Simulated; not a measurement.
# Y on Au(100): change of the work function

Wanted: Δφ(θ) for Y/Au(100), starting from the bridge site.

Program: an electronic-structure code. Level of theory: plane-wave DFT, PBE, built-in PAW, in the first sound run; inputs show where later runs differ. Results are calculated unless marked as measured.

## (1) The starting structure

The cell holds 4 atoms: 4 Au. Its edges and angles: a = 2.885 Å, b = 2.885 Å, c = 24.120 Å, α = 90.0°, β = 90.0°, γ = 90.0°. Vacuum lies along c.

## (2) The clean slab

The bare slab comes first, as the zero from which every change is counted. The two lowest layers are held at bulk places and the upper ones relax. The dipole correction removes the false field that a one-sided slab makes across the periodic vacuum, so each face gets a flat vacuum level of its own.

The input, input.yaml:

```yaml
crystal:
  lattice:
    - [2.8849956672, 0.0, 0.0]
    - [0.0, 2.8849956672, 0.0]
    - [0.0, 0.0, 24.12]
  atoms:
    - { symbol: Au, position: [0.5, 0.5, 0.3731343284] }
    - { symbol: Au, position: [0.0, 0.0, 0.4577114428] }
    - { symbol: Au, position: [0.5, 0.5, 0.5422885572] }
    - { symbol: Au, position: [0.0, 0.0, 0.6268656716] }
kpoints:
  mp_grid: { grid: [10, 10, 1] }
hamiltonian:
  xc: pbe
scf:
  occupations: { method: fermi_dirac, width: 0.1 }
  convergence: { dr2_threshold: 1.0e-08 }
efield:
  axis: 3
  dipole_correction: true
  ramp_position: 0.97
  ramp_width: 0.06
relax:
  f_tol: 0.02
  max_steps: 60
  constraints: [{ sites: [0, 1] }]
output:
  write_potential: true
  write_density: true
  volumetric_format: npy
```

On the command line:

```bash
dft run input.yaml --threads 4 --pin off --max-ram 12288MiB --backend cpu --events-out ev --progress --plain --runs-dir out
```

Numbers of over 12 decimals in the logs are rounded to 6 here.

What it wrote:

```text
Engine: dft, aarch64-unknown-linux-gnu
Pseudopotentials: kind: paw
Pseudopotential: Au, paw, valence charge 19, recommended cutoff 420 eV (normal), Au.paw
Functional definition: PBE
  parameter kappa = 0.804
  parameter beta = 0.066725
  exchange = pbe_x(kappa = kappa, mu = beta*pi^2/3)
  correlation = pbe_c(beta = beta)
Crystal: 4 atoms, lattice volume = 200.756 Å³
Basis set: ecut = 420 eV, 3901 PW (Γ), exchange–correlation on 40×40×324 points (8 copies of the dense FFT grid, shifted against one another)
Bands: 46, of which v1, the nominal top of the filled ones, is band 38 counted from 1 (37 counted from 0)
Symmetry: 8 space group operations
k-points: 21 of 100
Non-local potential: Au, projectors of the file, l = 0: 3, l = 1: 2, l = 2: 2, l = 3: 1
PAW form: soft (Blöchl's): semilocal exchange-correlation on the pseudo side does not see the compensation charge
PAW one-centre angular grid: Au, 590 points (default); XC on 64 Gauss nodes
Initial density: superposition of atomic densities (neutral atoms: chi_scale 0, normalization atom), corrected by the library's trained network
Initial wavefunctions: pseudopotential atomic-orbital guess
Functional: x = pbe(κ = 0.804, μ = 0.219515), c = pbe(β = 0.066725)
SCF iter   1: F=—  HF=-52596.391833 eV  |F-HF|=—  |Δ(HF+E_count)|=         —  Δρ=3.01e-3  dr2=2.11e-1  ethr=1.77e-3  p=0.000 e·Å  D=2.95e-13 V/Å  ΔV_dip=-0.00 eV  dr2_dipole=3.71e-8  V_vac-E_F(+/−)=4.70/4.70 eV  ⟨swp⟩=8.4  Hψ=4287  notcnv=0  defer=5
efield: sawtooth ramp at fractional position 0.9700 (set: `efield.ramp_position`, or a place that a band, a saddle search or an elastic batch's reference lends), width 0.0600; the density the first Hamiltonian is built on has a dipole p = 0.000 e·Å; the dipole correction subtracts the counter field D = 2.95e-13 V/Å, which shifts the + side's vacuum level by -0.00 eV against the − side's; the planar-averaged density in the ramp window peaks in size at 5.1e-6 e/Å³
preconditioner: auto → LDOS  [metal: Δε(μ)=0.207 eV  Ē_g=8.805 eV  σ=0.100 eV  W_gap=0.47  n_scr=44 (ndim 8)  ℏωp=17.4 eV  f_vac=0.605  D(μ)=1.37/eV (n_scr^D=8)  β→1.0]
SCF iter   2: F=—  HF=-52596.386546 eV  |F-HF|=—  |Δ(HF+E_count)|=   5.29e-3  Δρ=2.09e-3  dr2=3.57e-2  ethr=2.78e-4  p=-0.000 e·Å  D=-1.45e-5 V/Å  ΔV_dip=0.00 eV  dr2_dipole=5.88e-8  V_vac-E_F(+/−)=5.09/5.09 eV  ⟨swp⟩=2.2  Hψ=1577  notcnv=0  defer=32
SCF iter   3: F=—  HF=-52596.382408 eV  |F-HF|=—  |Δ(HF+E_count)|=   4.14e-3  Δρ=5.81e-4  dr2=1.22e-3  ethr=4.69e-5  p=-0.000 e·Å  D=-6.77e-6 V/Å  ΔV_dip=0.00 eV  dr2_dipole=5.94e-9  V_vac-E_F(+/−)=5.01/5.01 eV  ⟨swp⟩=2.0  Hψ=1391  notcnv=0  defer=32
SCF iter   4: F=—  HF=-52596.382339 eV  |F-HF|=—  |Δ(HF+E_count)|=   6.92e-5  Δρ=1.90e-4  dr2=1.25e-4  ethr=1.61e-6  p=-0.000 e·Å  D=-3.69e-6 V/Å  ΔV_dip=0.00 eV  dr2_dipole=1.11e-9  V_vac-E_F(+/−)=5.03/5.03 eV  ⟨swp⟩=3.0  Hψ=1942  notcnv=0  defer=32
SCF iter   5: F=—  HF=-52596.382329 eV  |F-HF|=—  |Δ(HF+E_count)|=   9.88e-6  Δρ=4.07e-5  dr2=4.53e-6  ethr=1.65e-7  p=-0.000 e·Å  D=-1.01e-6 V/Å  ΔV_dip=0.00 eV  dr2_dipole=3.23e-10  V_vac-E_F(+/−)=5.03/5.03 eV  ⟨swp⟩=2.1  Hψ=1444  notcnv=0  defer=32
SCF iter   6: F=—  HF=-52596.382319 eV  |F-HF|=—  |Δ(HF+E_count)|=   1.03e-5  Δρ=1.72e-5  dr2=8.50e-7  ethr=5.96e-9  p=-0.000 e·Å  D=-2.74e-7 V/Å  ΔV_dip=0.00 eV  dr2_dipole=7.27e-11  V_vac-E_F(+/−)=5.04/5.04 eV  ⟨swp⟩=3.2  Hψ=1970  notcnv=0  defer=30
SCF iter   7: F=—  HF=-52596.382319 eV  |F-HF|=—  |Δ(HF+E_count)|=   1.41e-7  Δρ=4.93e-6  dr2=3.68e-8  ethr=1.12e-9  p=-0.000 e·Å  D=-7.11e-9 V/Å  ΔV_dip=0.00 eV  dr2_dipole=9.13e-12  V_vac-E_F(+/−)=5.04/5.04 eV  ⟨swp⟩=2.0  Hψ=1396  notcnv=0  defer=30
SCF iter   8: F=-52596.382319 eV  HF=-52596.382319 eV  |F-HF|=1.82e-8  |Δ(HF+E_count)|=   6.31e-8  Δρ=1.29e-6  dr2=4.11e-9  ethr=1.32e-11  p=0.000 e·Å  D=6.15e-8 V/Å  ΔV_dip=-0.00 eV  dr2_dipole=1.74e-13  V_vac-E_F(+/−)=5.04/5.04 eV  ⟨swp⟩=10.1  Hψ=6765  notcnv=0
SCF 1 converged in 8 iterations: F = -52596.382319 eV  dr2 = 4.11e-9
  greatest PAW one-centre occupation: 1.000 electrons in one spin orbital (limit 2), on the Au atom at site 2 (counted from 0), in its partial waves of l = 0
relax step   1: F+E_penalty+E_count = -52596.38231929 eV  Δ(F+E_penalty+E_count) = +0.000e0 eV  max|allowed force component| = 3.398e-1 eV/Å  Δτ_max = 0.0000 Å  (8 SCF iters, accepted)
Initial density: handed on by an earlier stage of this run
Initial wavefunctions: those handed on with the density
iter 1 solved again at ethr=8.47e-5 eV; its pass at ethr=3.10e-3 eV (dr2=6.44e-2 eV) is discarded
SCF iter   1: F=—  HF=-52596.435965 eV  |F-HF|=—  |Δ(HF+E_count)|=         —  Δρ=5.45e-3  dr2=6.17e-2  ethr=8.47e-5  p=0.000 e·Å  D=2.48e-6 V/Å  ΔV_dip=-0.00 eV  dr2_dipole=3.62e-4  V_vac-E_F(+/−)=5.06/5.06 eV  ⟨swp⟩=1.9  Hψ=4163  notcnv=0  defer=29
efield: sawtooth ramp at fractional position 0.9700 (set: `efield.ramp_position`, or a place that a band, a saddle search or an elastic batch's reference lends), width 0.0600; the density the first Hamiltonian is built on has a dipole p = 0.000 e·Å; the dipole correction subtracts the counter field D = 2.48e-6 V/Å, which shifts the + side's vacuum level by -0.00 eV against the − side's; the planar-averaged density in the ramp window peaks in size at 7.0e-6 e/Å³
preconditioner: auto → LDOS  [metal: Δε(μ)=0.121 eV  Ē_g=8.793 eV  σ=0.100 eV  W_gap=0.29  n_scr=44 (ndim 8)  ℏωp=17.4 eV  f_vac=0.598  D(μ)=1.50/eV (n_scr^D=8)  β→1.0]
SCF iter   2: F=—  HF=-52596.437868 eV  |F-HF|=—  |Δ(HF+E_count)|=   1.90e-3  Δρ=3.97e-3  dr2=8.39e-2  ethr=8.12e-5  p=0.005 e·Å  D=4.64e-3 V/Å  ΔV_dip=-0.11 eV  dr2_dipole=1.00e-2  V_vac-E_F(+/−)=4.93/5.04 eV  ⟨swp⟩=2.1  Hψ=1696  notcnv=0  defer=29
SCF iter   3: F=—  HF=-52596.420283 eV  |F-HF|=—  |Δ(HF+E_count)|=   1.76e-2  Δρ=7.29e-4  dr2=2.04e-3  ethr=8.12e-5  p=-0.001 e·Å  D=-8.39e-4 V/Å  ΔV_dip=0.02 eV  dr2_dipole=3.80e-4  V_vac-E_F(+/−)=5.07/5.05 eV  ⟨swp⟩=2.0  Hψ=1587  notcnv=0  defer=29
SCF iter   4: F=—  HF=-52596.420175 eV  |F-HF|=—  |Δ(HF+E_count)|=   1.08e-4  Δρ=3.54e-4  dr2=5.55e-4  ethr=2.68e-6  p=-0.001 e·Å  D=-9.16e-4 V/Å  ΔV_dip=0.02 eV  dr2_dipole=7.86e-5  V_vac-E_F(+/−)=5.07/5.05 eV  ⟨swp⟩=2.4  Hψ=1633  notcnv=0  defer=29
SCF iter   5: F=—  HF=-52596.420064 eV  |F-HF|=—  |Δ(HF+E_count)|=   1.11e-4  Δρ=5.56e-5  dr2=1.68e-5  ethr=7.30e-7  p=-0.002 e·Å  D=-1.71e-3 V/Å  ΔV_dip=0.04 eV  dr2_dipole=2.58e-6  V_vac-E_F(+/−)=5.09/5.05 eV  ⟨swp⟩=2.0  Hψ=1445  notcnv=0  defer=29
SCF iter   6: F=—  HF=-52596.420032 eV  |F-HF|=—  |Δ(HF+E_count)|=   3.12e-5  Δρ=2.10e-5  dr2=1.29e-6  ethr=2.22e-8  p=-0.002 e·Å  D=-1.76e-3 V/Å  ΔV_dip=0.04 eV  dr2_dipole=3.39e-7  V_vac-E_F(+/−)=5.09/5.05 eV  ⟨swp⟩=3.1  Hψ=1714  notcnv=0  defer=29
SCF iter   7: F=—  HF=-52596.420033 eV  |F-HF|=—  |Δ(HF+E_count)|=   1.18e-6  Δρ=4.88e-6  dr2=3.69e-8  ethr=1.70e-9  p=-0.002 e·Å  D=-1.81e-3 V/Å  ΔV_dip=0.04 eV  dr2_dipole=2.46e-9  V_vac-E_F(+/−)=5.09/5.05 eV  ⟨swp⟩=2.0  Hψ=1400  notcnv=0  defer=32
SCF iter   8: F=-52596.420034 eV  HF=-52596.420034 eV  |F-HF|=9.87e-9  |Δ(HF+E_count)|=   8.70e-8  Δρ=1.41e-6  dr2=3.66e-9  ethr=1.32e-11  p=-0.002 e·Å  D=-1.82e-3 V/Å  ΔV_dip=0.04 eV  dr2_dipole=6.98e-11  V_vac-E_F(+/−)=5.09/5.05 eV  ⟨swp⟩=10.4  Hψ=6848  notcnv=0
SCF 2 converged in 8 iterations: F = -52596.420034 eV  dr2 = 3.66e-9
relax step   2: F+E_penalty+E_count = -52596.42003359 eV  Δ(F+E_penalty+E_count) = -3.771e-2 eV  max|allowed force component| = 3.102e-2 eV/Å  Δτ_max = 0.1954 Å  (8 SCF iters, accepted)
SCF iter   1: F=—  HF=-52596.420140 eV  |F-HF|=—  |Δ(HF+E_count)|=         —  Δρ=1.43e-4  dr2=6.86e-5  ethr=5.75e-7  p=-0.002 e·Å  D=-1.82e-3 V/Å  ΔV_dip=0.04 eV  dr2_dipole=9.22e-6  V_vac-E_F(+/−)=5.09/5.05 eV  ⟨swp⟩=3.0  Hψ=2210  notcnv=0  defer=30
efield: sawtooth ramp at fractional position 0.9700 (set: `efield.ramp_position`, or a place that a band, a saddle search or an elastic batch's reference lends), width 0.0600; the density the first Hamiltonian is built on has a dipole p = -0.002 e·Å; the dipole correction subtracts the counter field D = -1.82e-3 V/Å, which shifts the + side's vacuum level by +0.04 eV against the − side's; the planar-averaged density in the ramp window peaks in size at 6.2e-6 e/Å³
preconditioner: auto → LDOS  [metal: Δε(μ)=0.120 eV  Ē_g=8.793 eV  σ=0.100 eV  W_gap=0.29  n_scr=44 (ndim 8)  ℏωp=17.4 eV  f_vac=0.598  D(μ)=1.50/eV (n_scr^D=8)  β→1.0]
SCF iter   2: F=—  HF=-52596.420123 eV  |F-HF|=—  |Δ(HF+E_count)|=   1.72e-5  Δρ=9.97e-5  dr2=4.65e-5  ethr=9.03e-8  p=-0.002 e·Å  D=-1.98e-3 V/Å  ΔV_dip=0.05 eV  dr2_dipole=4.55e-6  V_vac-E_F(+/−)=5.09/5.05 eV  ⟨swp⟩=2.1  Hψ=1776  notcnv=0  defer=30
SCF iter   3: F=—  HF=-52596.420117 eV  |F-HF|=—  |Δ(HF+E_count)|=   6.23e-6  Δρ=2.15e-5  dr2=9.19e-7  ethr=6.12e-8  p=-0.002 e·Å  D=-1.88e-3 V/Å  ΔV_dip=0.05 eV  dr2_dipole=2.64e-9  V_vac-E_F(+/−)=5.09/5.05 eV  ⟨swp⟩=2.0  Hψ=1396  notcnv=0  defer=30
SCF iter   4: F=—  HF=-52596.420109 eV  |F-HF|=—  |Δ(HF+E_count)|=   7.56e-6  Δρ=5.58e-6  dr2=6.64e-8  ethr=1.21e-9  p=-0.002 e·Å  D=-1.89e-3 V/Å  ΔV_dip=0.05 eV  dr2_dipole=4.02e-10  V_vac-E_F(+/−)=5.09/5.05 eV  ⟨swp⟩=3.0  Hψ=1851  notcnv=0  defer=30
SCF iter   5: F=-52596.420109 eV  HF=-52596.420109 eV  |F-HF|=7.28e-12  |Δ(HF+E_count)|=   1.31e-8  Δρ=1.37e-6  dr2=6.29e-9  ethr=1.32e-11  p=-0.002 e·Å  D=-1.88e-3 V/Å  ΔV_dip=0.05 eV  dr2_dipole=5.85e-10  V_vac-E_F(+/−)=5.09/5.05 eV  ⟨swp⟩=10.0  Hψ=6687  notcnv=0
SCF 3 converged in 5 iterations: F = -52596.420109 eV  dr2 = 6.29e-9
relax step   3: F+E_penalty+E_count = -52596.42010929 eV  Δ(F+E_penalty+E_count) = -7.570e-5 eV  max|allowed force component| = 4.180e-3 eV/Å  Δτ_max = 0.0054 Å  (5 SCF iters, accepted)
NSCF: frozen V_eff on 21 k-points
the band table was solved once a step of the walk had ended and its energy, with any forces and stress, was formed, with the checks that follow a solve (5338 applications of the Hamiltonian). They found nothing against the state; the energy, forces and stress were not computed again (output.eigenvalues in the input reference)
WARN: The output density's exchange-correlation potential varies sharply where the density is thin. Do not read a vacuum level from v_tot or v_xc, or from such a field of the output density. On a cell that repeats whose density bears no net charge and no dipole along the vacuum's axis use v_es (v_loc + v_h of the components); under efield.dipole_correction with no amplitude use v_es + v_field, which holds any externa [...]
SCF converged after 5 iterations
Free energy (F): -52596.420109 eV
Harris-Foulkes:  -52596.420109 eV  (|F-HF|=7.28e-12)
Internal energy: -52596.372692 eV  (E = F + TS)
E sigma→0 (E₀):  -52596.396400 eV
Entropy (-TS):   -0.047418 eV (-11.854 meV/atom)
Fermi energy:    3.627991 eV
Dipole field:    D = -0.001852 V/Å  (p = -0.002054 e·Å, saw-weighted, corrected)
Work function:   Φ+ = 5.0905 eV   Φ− = 5.0459 eV
Levels:          The Fermi level and band energies are counted from a zero that moves with the ramp; work functions are not
--- Per-component energies (eV) ---
  E_band       = -2092.574933
  E_kinetic    = 2416.931505
  E_local      = -116227.909953  (includes V_loc(G=0)·N_el)
  E_nonlocal   = 297.917602
  E_hartree    = 56982.722230
  E_xc         = -909.295827
  E_vxc        = -1097.002378  (∫ρ·V_xc dr)
  E_paw        = -38827.751313  (= ΣΔE_a)
  E_vpaw       = -1447.957865  (= ΣTr[D̂ρ^β])
  E_aug_tail   = 0.005771  (compensation charges beyond the density's cutoff)
  E_efield     = 0.000002  (sawtooth field / dipole correction)
  E_vefield    = 0.010616  (∫n·V_field dr)
  E_ewald      = 43671.007291
  E_smearing   = -0.047418  (= −TS)
  E_closure    = -0.000000  (closes the sum)
  Σ components = -52596.420109   (vs F -52596.420109, Δ=0.00e0)
--- Forces (eV/Å), atoms counted from 1 ---
  atom   1  Au    -0.00000000     0.00000000    -0.33440998
  atom   2  Au     0.00000000     0.00000000     0.33592109
  atom   3  Au    -0.00000000    -0.00000000    -0.00418005
  atom   4  Au     0.00000000     0.00000000     0.00270843
  max |Σ_I F_I| component: 3.95e-5 eV/Å
--- Band table (eV; the first three rows and the last of 21) ---
  k-point 0: bands = [... 34 lower, 1.2703, 1.6682, 1.7591, 1.8259, 1.8259, 3.0709, 4.8215, 8.4417, ... 4 higher]
  k-point 1: bands = [... 34 lower, 1.4471, 1.5201, 1.6488, 1.6665, 1.8696, 3.4763, 5.3920, 8.5893, ... 4 higher]
  k-point 2: bands = [... 34 lower, 1.2997, 1.3405, 1.6430, 1.8266, 2.0000, 4.3013, 6.6246, 8.9317, ... 4 higher]
  k-point 20: bands = [... 34 lower, 2.4603, 2.5465, 5.9560, 5.9560, 8.1511, 8.1511, 8.8238, 8.8336, ... 4 higher]
--- Relaxed structure (3 steps of the walk, 3 accepted, 0 SCFs on fresh bases) ---
  F+E_penalty+E_count = -52596.42010929 eV   max|allowed force component| = 4.180e-3 eV/Å
  atoms:
    - { symbol: Au, position: [0.5, 0.5, 0.373134] }
    - { symbol: Au, position: [0.0, 0.0, 0.457711] }
    - { symbol: Au, position: [0.5, 0.5, 0.546806] }
    - { symbol: Au, position: [1.2975456701632398e-17, 0, 0.634854] }
```

Elapsed: 14 s, on 4 threads of Arm Neoverse V1, shared host; peak memory 0.54 GiB; 53 s of CPU time.

Relaxation path:

```csv
step,energy less that of the first step (eV),largest force component (eV/Å)
1,0.0000,0.3398
2,-0.0377,0.0310
3,-0.0378,0.0042
```

Forces are held to the 8 operations that the run works with; a distortion that breaks them can't arise in this run.

The atoms that moved most (Å):

```csv
atom,dx,dy,dz,length
Au4,0.000,0.000,0.193,0.193
Au3,0.000,0.000,0.109,0.109
```

Final coordinates:

```cif
data_structure
_symmetry_space_group_name_H-M 'P 1'
_symmetry_Int_Tables_number 1
_cell_length_a 2.8850
_cell_length_b 2.8850
_cell_length_c 24.1200
_cell_angle_alpha 90.000
_cell_angle_beta 90.000
_cell_angle_gamma 90.000
_cell_volume 200.76
loop_
_atom_site_label
_atom_site_type_symbol
_atom_site_fract_x
_atom_site_fract_y
_atom_site_fract_z
_atom_site_occupancy
Au1 Au 0.50000 0.50000 0.37313 1
Au2 Au 0.00000 0.00000 0.45771 1
Au3 Au 0.50000 0.50000 0.54681 1
Au4 Au 0.00000 0.00000 0.63485 1
```

Numbers from this step:

| Property | Result |
| --- | --- |
| energy at zero smearing | -52596.3964 eV |
| work function, upper face | 5.091 eV |
| work function, lower face | 5.046 eV |
| dipole along the normal | -0.002054 e·Å |
| step between the vacuum levels | 0.04467 eV |

Running mean over 2.04 Å of the planar mean; the ramp of the sawtooth is left out. The electron's electrostatic potential energy less the Fermi level by z:

```csv
z (Å),electron's electrostatic potential energy less the Fermi level (eV)
3.0,5.05
3.5,5.05
4.0,5.05
4.5,5.04
5.0,5.04
5.5,5.04
6.0,5.00
6.5,4.88
7.0,4.39
7.5,2.23
8.0,-2.01
8.5,-6.14
9.0,-8.01
9.5,-8.43
10.0,-8.56
10.5,-8.64
11.0,-8.60
11.5,-8.15
12.0,-7.75
12.5,-7.88
13.0,-8.38
13.5,-8.29
14.0,-7.86
14.5,-7.76
15.0,-7.95
15.5,-7.48
16.0,-4.69
16.5,-0.241
17.0,3.41
17.5,4.70
18.0,5.00
18.5,5.07
19.0,5.08
19.5,5.09
20.0,5.09
20.5,5.09
21.0,5.09
```

The relaxation took 3 steps and lowered the energy by 0.038 eV; the largest force on the free atoms ends at 0.0042 eV/Å.

The work function of the upper face is 5.09 eV.

(Continued in part 2 of 5.)

[Logs are printed without paths, hosts, clocks, repeated set-up lines and the standing remarks that a program may print on its own settings, such as how far it seeks lower states.]

[Hosts, paths, dates, database ids (printed as entryN), source tags and the programs' standing remarks are cut or masked in the printed files.]

[Maps of the electrostatic potential energy from the program leave out the sawtooth potential of an applied field or a dipole correction, so their vacuum need not be flat; planar profiles and work functions include it.]
